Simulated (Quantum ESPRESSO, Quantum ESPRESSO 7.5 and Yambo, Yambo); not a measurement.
# CdCl2 (1T monolayer): a self-consistent loop beyond G0W0, cycle by cycle

Aim: iterate the self-energy on CdCl2 (1T monolayer) and follow the gap from cycle to cycle.

Method: PBE and many-body steps on it, plane waves, in Quantum ESPRESSO 7.5 and Yambo 5.3.0.

**1. Set-up**

The cell holds 3 atoms: 1 Cd and 2 Cl. Its edges and angles: a = 3.905 Å, b = 3.905 Å, c = 15.000 Å, α = 90.0°, β = 90.0°, γ = 120.0°. Vacuum lies along c.

The structure was relaxed with PBE. The runs that relaxed it are not among those shown.

**2. Empty states on the mesh, 6×6×1 mesh, 110 bands**

This step: Quantum ESPRESSO 7.5; DFT, PBE, plane waves, norm-conserving pseudopotentials.

The sums over transitions need many empty states on a uniform mesh; this step solves for them.

Contents of pw.in:

```
&control
  calculation = 'nscf'
  prefix = 'x'
  outdir = 'o'
  pseudo_dir = 'pseudo'
/
&system
  ibrav = 0
  nat = 3
  ntyp = 2
  ecutwfc = 94.0
  nbnd = 110
  force_symmorphic = .true.
/
&electrons
  conv_thr = 1e-9
  electron_maxstep = 80
  diago_full_acc = .true.
  diago_thr_init = 5e-6
/
ATOMIC_SPECIES
  Cd 112.41 Cd.upf
  Cl 35.45 Cl.upf
CELL_PARAMETERS angstrom
  3.9045646920 -0.0000000000 0.0000000000
  -1.9522823460 3.3814522140 0.0000000000
  0.0000000000 0.0000000000 15.0000000000
ATOMIC_POSITIONS crystal
  Cd 0.0000000000 0.0000000000 0.5000000000
  Cl 0.3333333333 0.6666666667 0.5957725174
  Cl 0.6666666667 0.3333333333 0.4042274826
K_POINTS automatic
  6 6 1 0 0 0
```

Run with:

```sh
> OMP_NUM_THREADS=1 mpirun -n 4 pw.x -nk 4 -in pw.in > pw.out
```

Log:

```text
Program PWSCF v.7.5 starts

     This program is part of the open-source Quantum ESPRESSO suite
     for quantum simulation of materials; please cite
         "P. Giannozzi et al., J. Phys.:Condens. Matter 21 395502 (2009);
         "P. Giannozzi et al., J. Phys.:Condens. Matter 29 465901 (2017);
         "P. Giannozzi et al., J. Chem. Phys. 152 154105 (2020);
     in publications or presentations arising from this work. More details at

     Atomic positions and unit cell read from directory:
     o/x.save/

     Message from routine setup:
[...]
k = 0.0000 0.3849 0.0000 ( 20584 PWs)   bands (ev):

[...]
29.1284  29.4102  29.7337  30.1749  30.2609  30.3348  30.6888  30.9893
    31.3857  31.5540  31.8123  31.9003  32.2082  32.3705  32.5241  32.9478
    33.0702  33.1167  33.5611  33.6559  34.0147  34.2319

          k = 0.0000-0.5774 0.0000 ( 20568 PWs)   bands (ev):

     [... further k-points ...]

     highest occupied, lowest unoccupied level (ev):    -3.5898    0.3137

     XML data file, pseudopotentials, collected wavefunctions

=------------------------------------------------------------------------------=
   JOB DONE.
=------------------------------------------------------------------------------=
```

The job ended after 60 s (4 MPI ranks of Arm Neoverse V1, shared host; peak memory 1.1 GiB; 4 min of CPU time).

Numbers from this step:

```
gap                                                           : 3.904 eV
k of the valence top                                          : 0, 0, 0
k of the conduction bottom                                    : 0, 0, 0
least direct gap                                              : 3.904 eV
k points computed                                             : 7
lowest point of the top converged band, above the valence top : 37.53 eV
```

On this mesh the gap is 3.904 eV.

The density comes from a self-consistent run that is not shown.

**3. Conversion and set-up**

This step: Yambo 5.3.0; conversion and set-up on PBE, plane waves, norm-conserving pseudopotentials.

The states are converted to the many-body program's format and the q mesh is built.

Run with:

```sh
> (cd o/x.save; p2y > p2y.log; mv SAVE ../..); yambo > setup.log
```

Log:

```text
 Yambo, version 5.3.0

 [02] CORE Variables Setup
 =========================

  [02.01] Unit cells
  ==================

  Cell kind             :  HCP
  Atoms in the cell     :  Cd  Cl
  number of Cd atoms    :  1
  number of Cl atoms    :  2

  List of atomic masses
  Mass of Cd    :  112.4100
  Mass of Cl    :  35.45000

  List of atomic coordinates    : [cc]
  Cd1       :   0.00000   0.00000  14.17295  order 1
  Cl1       : -0.36893E-09   4.2600       16.888      order 2
  Cl2       :   3.68928   2.13001  11.45819  order 3

[...]
BZ  Q-points                                      :   36

 K/Q-points units:
 rlu = crystal or reduced units; cc = cartesian coordinates; iku = interal k-units

 Q [1]          [rlu]:  0.000000  0.000000  0.000000
 Q [2]          [rlu]: -0.28580E-17  0.16667       0.0000
 Q [3]          [rlu]: -0.57161E-17  0.33333       0.0000
 Q [4]          [rlu]:  0.85741E-17 -0.50000       0.0000
 Q [5]          [rlu]:  0.166667  0.166667  0.000000
 Q [6]          [rlu]:  0.166667  0.333333  0.000000
 Q [7]          [rlu]:  0.333333  0.333333  0.000000

  [03.01] X indexes
  =================

   [03.01.01] Sigma indexes
   ========================

 [06] Game Over & Game summary
```

**4. G0W0**

Now the one-shot GW correction: screening in the RPA, then the self-energy of the levels asked for.

This step: G0W0 on PBE, plane waves, norm-conserving pseudopotentials.

Contents of gw1.in:

```
HF_and_locXC
gw0
dyson
ppa
em1d
rim_cut
rim_w
RandQpts= 3000000
RandGvec= 100 RL
CUTGeo= "slab z"
RandGvecW= 9 RL
EXXRLvcs= 94 Ry
VXCRLvcs= 376 Ry
Chimod= "HARTREE"
% BndsRnXp
 1 | 110 |
%
NGsBlkXp= 8 Ry
% LongDrXp
 1 | 1 | 0 |
%
% GbndRnge
 1 | 110 |
%
DysSolver= "n"
ExtendOut
PPAPntXp= 27.21138 eV
% QPkrange
 1 | 7 | 8 | 22 |
%
```

Run with:

```sh
> OMP_NUM_THREADS=1 mpirun -n 4 yambo -F gw1.in -J gw1 -C gw1 > gw1.log
```

Log:

```text
 Yambo, version 5.3.0

 [02] CORE Variables Setup
 =========================

  [... cell, symmetries and grids as in the set-up ...]

  [02.05] Energies & Occupations
  ==============================

  [X] === General ===
  [X] Electronic Temperature                        :  0.000000  0.000000 [eV K]
  [X] Bosonic    Temperature                        :  0.000000  0.000000 [eV K]
  [X] Finite Temperature mode                       : no
  [X] El. density                                   :  0.17168E+24 [cm-3]
  [X] Fermi Level                                   : -3.589773 [eV]

  [X] === Gaps and Widths ===
  [X] Conduction Band Min                           :  3.903520 [eV]
  [X] Valence Band Max                              :  0.000000 [eV]
  [X] Filled Bands                                  :  17
  [X] Empty Bands                                   :   18  110
  [X] Direct Gap                                    :  3.903520 [eV]
  [X] Direct Gap localized at k                     :  1
  [X] Indirect Gap                                  :  3.903520 [eV]
  [X] Indirect Gap between kpts                     :  1  1
  [X] Last valence band width                       :  0.215208 [eV]
  [X] 1st conduction band width                     :  1.400681 [eV]

 [03] Transferred momenta grid and indexing
 ==========================================

 IBZ Q-points                                      :   7
 BZ  Q-points                                      :   36

 K/Q-points units:
 rlu = crystal or reduced units; cc = cartesian coordinates; iku = interal k-units

 Q [1]          [rlu]:  0.000000  0.000000  0.000000
 Q [2]          [rlu]: -0.28580E-17  0.16667       0.0000
 Q [3]          [rlu]: -0.57161E-17  0.33333       0.0000
 Q [4]          [rlu]:  0.85741E-17 -0.50000       0.0000
 Q [5]          [rlu]:  0.166667  0.166667  0.000000
 Q [6]          [rlu]:  0.166667  0.333333  0.000000
 Q [7]          [rlu]:  0.333333  0.333333  0.000000

 [04] Coloumb potential Random Integration (RIM)
 ===============================================

 Performing RIM of v_slab

  [04.01] RIM initialization
  ==========================

  * Diagonal components only detected *

  8 x (sBL volume)        :  0.041244 [a.u.]
  sBZ random points       :  3000000
  Points outside the sBZ  :  24000829
  RL volume               :  0.185599 [a.u.]
  Integrated volume       :  0.185593 [a.u.]

  [04.02] RIM integrals
  =====================

  Gamma point sphere radius             :  0.038480 [a.u.]
  Points outside the sphere             :  2398884
  [Int_sBZ(q=0) 1/q^2]*(Vol_sBZ)^(-1/3) =:  7.481119
                                 should be <:  7.795600

  Summary of Coulomb integrals for non-metallic bands |Q|[au] RIM/Bare

  Q [1] 0.100000E-4 0.959659 * Q [2] 0.163880 0.993965
  Q [5] 0.283849 1.023605 * Q [3] 0.327760 1.022740
  Q [6] 0.433586 1.017396 * Q [4] 0.491641 1.014567
  Q [7] 0.567698 1.011260
  Non-periodic chartesian directions : none
  Optical renormalization            :  28.34589 [au]
  Polarizability dimension           : length

 [05] Coloumb potential CutOffslab
 =================================

 Cut directionsZ
 Slab Cutoff:Z
 Symmetry test passed : yes

 [06] Dipoles
 ============

  [06.01] Setup: observables and procedures
  =========================================

  [WARNING] [x,Vnl] slows the Dipoles computation. To neglect it rename the ns.kb_pp file

 [07] Dynamic Dielectric Matrix (PPA)
 ====================================

 [WR./gw1//ndb.pp]---------------------------------------------------------------
  Brillouin Zone Q/K grids (IBZ/BZ)                :    7   36    7   36
  RL vectors                                       :  24237 [WF]
  Coulomb cutoff potential                         : slab z
  Electronic Temperature                           :  0.000000 [K]
  Bosonic    Temperature                           :  0.000000 [K]
  PPA    diel. fun.  energies                      : Perdew, Burke & Ernzerhof(X)+Perdew, Burke & Ernzerhof(C)
[...]
<9|nlXC|9> = -32.86071  0.24614E-17 <9|lXC|9> = -24.97131 -0.37763E-15
 <10|nlXC|10> = -34.00607  0.86696E-17 <10|lXC|10> = -26.05180  0.37763E-15
 <11|nlXC|11> = -34.00609 -0.56238E-17 <11|lXC|11> = -26.05181 -0.12869E-30
 <12|nlXC|12> = -18.71220  0.98196E-17 <12|lXC|12> = -13.99214  0.28323E-15
 <13|nlXC|13> = -18.37646  0.15354E-17 <13|lXC|13> = -13.90633  0.19782E-30
[...]
Corrections @ K [2] :  [eV]
[...]
Corrections @ K [3] :  [eV]
[...]
Corrections @ K [4] :  [eV]
[...]
Corrections @ K [5] :  [eV]
[...]
Corrections @ K [6] :  [eV]
[...]
Corrections @ K [7] :  [eV]
[...]
<20|nlXC|20> = -5.599317 -0.50876E-18 <20|lXC|20> = -10.45717 -0.23602E-16
 <21|nlXC|21> = -5.158455 -0.36328E-18 <21|lXC|21> = -10.09465  0.94408E-16
 <22|nlXC|22> = -2.993519 -0.44137E-18 <22|lXC|22> = -6.688959 -0.94408E-16

  [08.01] Hartree-Fock occupations report
  =======================================

  [Hartree-Fock] === General ===
  [Hartree-Fock] Electronic Temperature             :  0.000000  0.000000 [eV K]
  [Hartree-Fock] Bosonic    Temperature             :  0.000000  0.000000 [eV K]
  [Hartree-Fock] Finite Temperature mode            : no
  [Hartree-Fock] El. density                        :  0.17168E+24 [cm-3]
  [Hartree-Fock] Fermi Level                        : -3.589773 [eV]

  [Hartree-Fock] === Gaps and Widths ===
  [Hartree-Fock] Conduction Band Min                :  7.986590 [eV]
  [Hartree-Fock] Valence Band Max                   : -4.247955 [eV]
  [Hartree-Fock] Filled Bands                       :  17
  [Hartree-Fock] Empty Bands                        :   18  110
  [Hartree-Fock] Direct Gap                         :  12.23846 [eV]
  [Hartree-Fock] Direct Gap localized at k          :  1
  [Hartree-Fock] Indirect Gap                       :  12.23455 [eV]
  [Hartree-Fock] Indirect Gap between kpts          :  2  1
  [Hartree-Fock] Last valence band width            :  0.398307 [eV]
  [Hartree-Fock] 1st conduction band width          :  2.244483 [eV]

 [09] Dyson equation: Newton solver
 ==================================

  [09.01] RIM-W interpolation
  ===========================

  [WARNING] RIM-W works only for 2D semiconductors with slab cutoff
  Found compatible q grid: 2D
  q_min[ 1 ]:  0.16667      0.40597E-12   0.0000     [rlu]
   0.166667  0.083333  0.000000 [iku]
  q_min[ 2 ]:  0.28580E-17  0.16667       0.0000     [rlu]
   0.28580E-17  0.16667       0.0000     [iku]
  G-vectors :   9
  G-vectors loaded:   61
  Number of interpolated frequencies:  2

  Evaluating coefficients q = 0
  Evaluating coefficients q = 0

  [09.02] RIM-W integrals
  =======================

  8 x (sBL volume)        :  0.041244 [a.u.]
  sBZ random points       :  3000000
  Points outside the sBZ  :  24000829
  RL volume               :  0.185599 [a.u.]
  Integrated volume       :  0.185593 [a.u.]

  [09.03] RIM integrals
  =====================

  Comparison between head Wc = W - v averages: < Wc > [au] RIM-W/RIM

   < -Wc [Q = 1] > 0.150730E-1 0.876692E-5 * < -Wc [Q = 2] > 0.003599 0.003471
   < -Wc [Q = 3] > 0.746532E-3 0.735280E-3 * < -Wc [Q = 4] > 0.267516E-3 0.265000E-3
   < -Wc [Q = 5] > 0.001060 0.001042 * < -Wc [Q = 6] > 0.373476E-3 0.370097E-3
   < -Wc [Q = 7] > 0.186102E-3 0.185268E-3

  Comparison between head Wc = W - v averages: < Wc > [au] RIM-W/RIM

   < -Wc [G = 1,G`=0] > 0.150730E-1 0.876692E-5 * < -Wc [G = 2,G`=0] >-0.001318 0.000000
   < -Wc [G = 3,G`=0] >-0.001318 0.000000 * < -Wc [G = 4,G`=0] > 0.205330E-4  0.00000
   < -Wc [G = 5,G`=0] > 0.205368E-4  0.00000 * < -Wc [G = 6,G`=0] > 0.778699E-4  0.00000
   < -Wc [G = 7,G`=0] > 0.778673E-4  0.00000 * < -Wc [G = 8,G`=0] >-0.194452E-4  0.00000
   < -Wc [G = 9,G`=0] >-0.194453E-4  0.00000

 [10] G0W0 (W PPA)
 =================

 [  GW  ] Bands range     :    1  110
 [GW/PPA] G damping       :  0.100000 [eV]

 QP @ state[ 1 ] K range:   1   7
 QP @ state[ 1 ] b range:   8  22

  Sc/G bands                                       :    1  110
  Sc/G damping                                     :  0.100000 ev
  Sc bands terminator                              : no
  Sx RL components                                 :  20607

  QP @ state[ 1 ] K range                          :   1   7
  QP @ state[ 1 ] b range                          :   8  22
  GF energies kind                                 : Perdew, Burke & Ernzerhof(X)+Perdew, Burke & Ernzerhof(C)
  GF WF`s kind                                     : Perdew, Burke & Ernzerhof(X)+Perdew, Burke & Ernzerhof(C)
  Xs energies kind                                 : Perdew, Burke & Ernzerhof(X)+Perdew, Burke & Ernzerhof(C)
  Xs WF`s kind                                     : Perdew, Burke & Ernzerhof(X)+Perdew, Burke & Ernzerhof(C)

 [14] Game Over & Game summary
```

This step gave:

| Item | Value |
| --- | --- |
| G0W0 gap on the mesh | 6.793 eV |
| starting gap on the mesh | 3.904 eV |
| k of the valence top | 0, 0, 0 |
| k of the conduction bottom | 0, 0, 0 |
| least direct G0W0 gap on the computed points | 6.793 eV |
| Z at the valence top | 0.8044 |
| Z at the conduction bottom | 0.8485 |

The gap on the mesh goes from 3.90 eV to 6.79 eV, a correction of +2.89 eV.

**5. evGW0, cycle 1**

This step: evGW0 on PBE, plane waves, norm-conserving pseudopotentials.

gw2.in, as its differences from gw1.in of step 4:

```diff
@@ -30 +30,2 @@
 %
+GfnQPdb= "E < ./gw1/ndb.QP"
```

Run with:

```sh
> OMP_NUM_THREADS=1 mpirun -n 4 yambo -F gw2.in -J gw2,gw1_W -C gw2 > gw2.log
```

Log:

```text
 Yambo, version 5.3.0

 [02] CORE Variables Setup
 =========================

  [... cell, symmetries and grids as in the set-up ...]

  [02.05] Energies & Occupations
  ==============================

  [X] === General ===
  [X] Electronic Temperature                        :  0.000000  0.000000 [eV K]
  [X] Bosonic    Temperature                        :  0.000000  0.000000 [eV K]
  [X] Finite Temperature mode                       : no
  [X] El. density                                   :  0.17168E+24 [cm-3]
  [X] Fermi Level                                   : -3.589773 [eV]

  [X] === Gaps and Widths ===
  [X] Conduction Band Min                           :  3.903520 [eV]
  [X] Valence Band Max                              :  0.000000 [eV]
  [X] Filled Bands                                  :  17
  [X] Empty Bands                                   :   18  110
  [X] Direct Gap                                    :  3.903520 [eV]
  [X] Direct Gap localized at k                     :  1
  [X] Indirect Gap                                  :  3.903520 [eV]
  [X] Indirect Gap between kpts                     :  1  1
  [X] Last valence band width                       :  0.215208 [eV]
  [X] 1st conduction band width                     :  1.400681 [eV]

 [03] Transferred momenta grid and indexing
 ==========================================

 IBZ Q-points                                      :   7
 BZ  Q-points                                      :   36

 K/Q-points units:
 rlu = crystal or reduced units; cc = cartesian coordinates; iku = interal k-units

 Q [1]          [rlu]:  0.000000  0.000000  0.000000
 Q [2]          [rlu]: -0.28580E-17  0.16667       0.0000
 Q [3]          [rlu]: -0.57161E-17  0.33333       0.0000
[...]
[G+QP] Indirect Gap                               :  6.792581 [eV]
  [G+QP] Indirect Gap between kpts                  :  1  1
  [G+QP] Last valence band width                    :  0.331692 [eV]
  [G+QP] 1st conduction band width                  :  1.931453 [eV]

  [coarse-grid] Minimum Bare Gap        [ev]:  3.903520
  [coarse-grid] Minimum Gap Correction  [ev]:  2.889061

  Eqp @ K [1]
  -113.4587  -69.3325  -69.3224  -69.3224  -15.1657  -14.5820   -7.1850   -7.2306
   -6.96964     -6.80468     -6.80480     -2.62621    -0.702008    -0.533157    -0.533717    -0.628648E-3
    0.00000   6.79258   8.88442   9.41928   9.99001  12.55285  11.88673  12.09689
[...]
Eqp @ K [2]
[...]
Eqp @ K [3]
[...]
Eqp @ K [4]
[...]
Eqp @ K [5]
[...]
Eqp @ K [6]
[...]
Eqp @ K [7]
[...]
13.82908  14.39328  14.39328  14.93032  15.13352  15.13352  16.05060  16.05060
   16.38265  16.75037  16.75037  16.75702  18.44429  18.44429  19.03869  19.03869

 [08] Dipoles
 ============

  [08.01] Setup: observables and procedures
  =========================================

 [09] Dynamic Dielectric Matrix (PPA)
 ====================================

  Sc/G bands                                       :    1  110
  Sc/G damping                                     :  0.100000 ev
  Sc bands terminator                              : no
  Sx RL components                                 :  20607

  QP @ state[ 1 ] K range                          :   1   7
  QP @ state[ 1 ] b range                          :   8  22
  GF energies kind                                 : Perdew, Burke & Ernzerhof(X)+Perdew, Burke & Ernzerhof(C)+ E < ./gw1/ndb.QP + @E Fit
  GF WF`s kind                                     : Perdew, Burke & Ernzerhof(X)+Perdew, Burke & Ernzerhof(C)
  Xs energies kind                                 : Perdew, Burke & Ernzerhof(X)+Perdew, Burke & Ernzerhof(C)
  Xs WF`s kind                                     : Perdew, Burke & Ernzerhof(X)+Perdew, Burke & Ernzerhof(C)

 [16] Game Over & Game summary
```

This step gave:

- quasiparticle gap on the mesh: 7.084 eV
- gap of the density functional on the mesh: 3.904 eV
- k of the valence top: 0, 0, 0
- k of the conduction bottom: 0, 0, 0
- least direct quasiparticle gap on the computed points: 7.084 eV
- Z at the valence top: 0.8101
- Z at the conduction bottom: 0.8715

Against G0W0 in Yambo (6×6×1 mesh, 110 bands, screening to 108.8 eV, Godby-Needs plasmon pole), the gap moves by +0.292 eV.

The program's own table gives 7.455 eV, which is too large where the input levels are shifted: this version takes Σc at the unshifted level E₀, yet steps from the shifted one. The value above is the Newton step from E₀, E₀ + Z(Σc + Σx − Vxc), rebuilt from the printed columns.

(Part 1 of 2 ends here.)

[Paths, hosts, dates, memory and timing lines, banners, echoed tables and standing remarks are left out of the program output.]

[Logs are printed without paths, hosts, clocks, repeated set-up lines and the standing remarks that a program may print on its own settings, such as how far it seeks lower states.]

[Runs of the session that timed out or met a known fault of the program may be left out.]

[Hosts, paths, dates, database ids (printed as entryN), source tags and the programs' standing remarks are cut or masked in the printed files.]
